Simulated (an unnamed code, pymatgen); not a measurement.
# From a powder pattern to the unit cell

A single-phase powder gives the lines below with neutrons of λ = 1.594 Å. Its formula is LiZnCl3.

Simulated with pymatgen: kinematic powder neutron diffraction, constant wavelength, bound coherent scattering lengths of natural elements, Lorentz factor 1/(sin² θ cos θ), nuclear scattering alone; no thermal factor. Listed are all lines between 1° and 35°.

| 2θ (°) | I |
| --- | --- |
| 13.947 | 100.0 |
| 14.807 | 60.8 |
| 19.873 | 8.9 |
| 20.905 | 18.8 |
| 25.275 | 36.4 |
| 28.106 | 16.6 |
| 28.975 | 47.2 |
| 28.986 | 47.2 |
| 29.418 | 4.9 |
| 29.418 | 4.9 |
| 29.869 | 62.0 |
| 31.224 | 43.8 |
| 32.354 | 36.2 |
| 32.364 | 36.2 |
| 32.439 | 38.9 |
| 32.584 | 51.7 |
| 33.019 | 32.3 |
| 33.029 | 32.2 |
| 33.756 | 4.6 |

**Task.** Index the lines, give the cell and say what the absences tell of the space group.

The lines index on triclinic axes, where 1/d² = h²a*² + k²b*² + l²c*² + 2kl b*c* cos α* + 2hl a*c* cos β* + 2hk a*b* cos γ*. Least squares over the listed lines gives a*² = 0.075356, b*² = 0.026140, c*² = 0.023205, 2b*c* cos α* = -0.002469, 2a*c* cos β* = -0.000037 and 2a*b* cos γ* = 0.000000 Å⁻².

```
2θ (°)  1/d² obs     hkl  1/d² calc
13.947   0.02321     001    0.02321
14.807   0.02614     010    0.02614
19.873   0.04688     011    0.04688
20.905   0.05181  0 1 -1    0.05181
25.275   0.07535     100    0.07536
28.106   0.09282     002    0.09282
28.975   0.09853     101    0.09852
28.986   0.09860  1 0 -1    0.09860
29.418   0.10149     110    0.10150
29.418   0.10149  1 -1 0    0.10150
29.869   0.10456     020    0.10456
31.224   0.11402     012    0.11402
32.354   0.12220     111    0.12220
32.364   0.12227  -1 1 1    0.12227
32.439   0.12282     021    0.12283
32.584   0.12389  0 1 -2    0.12390
33.019   0.12713  1 -1 1    0.12713
33.029   0.12721  1 1 -1    0.12721
33.756   0.13270  0 2 -1    0.13270
```

Cell: a = 3.6428 Å, b = 6.1929 Å, c = 6.5729 Å, α = 87.13°, β = 89.97°, γ = 90.00°; volume 148.1 Å³. Any other cell of this lattice indexes as well.

In the true structure no condition holds for general hkl: the lattice is primitive. The space group sets no further condition on zones or rows. Absences alone leave P1 and P-1; intensities must choose among them.

In the model, 1 formula unit of LiZnCl3 fills the cell, 29.6 Å³ a site, density 2.00 g/cm³.

Structure used (LiZnCl3, P1 (no. 1)):

| site | atom | x | y | z |
| --- | --- | --- | --- | --- |
| 1a | Zn | 0.5101 | 0.4356 | 0.3659 |
| 1a | Cl | 0.0099 | 0.5602 | 0.5412 |
| 1a | Cl | 0.5103 | 0.6410 | 0.0757 |
| 1a | Cl | 0.5101 | 0.0795 | 0.3533 |
| 1a | Li | 0.0102 | 0.8512 | 0.2311 |

The structure is made up (other elements in a known structure type) and was relaxed with DFT (PBEsol) in that symmetry; it need not be stable.

Wall times of the underlying runs (LiZnCl3), all on 4 threads of Arm Neoverse V1, shared host:

| program | run | level | atoms | k-mesh | cutoff | wall time |
| --- | --- | --- | --- | --- | --- | --- |
| pymatgen | neutron powder pattern | – | – | – | – | 1.4 s |
| unnamed code | cell relaxation | PBEsol | 5 | 5×5×5 | 420 eV | 4.3 min |

[Logs are printed without paths, hosts, clocks, repeated set-up lines and the standing remarks that a program may print on its own settings, such as how far it seeks lower states.]

[A formula made up here can match a known compound.]
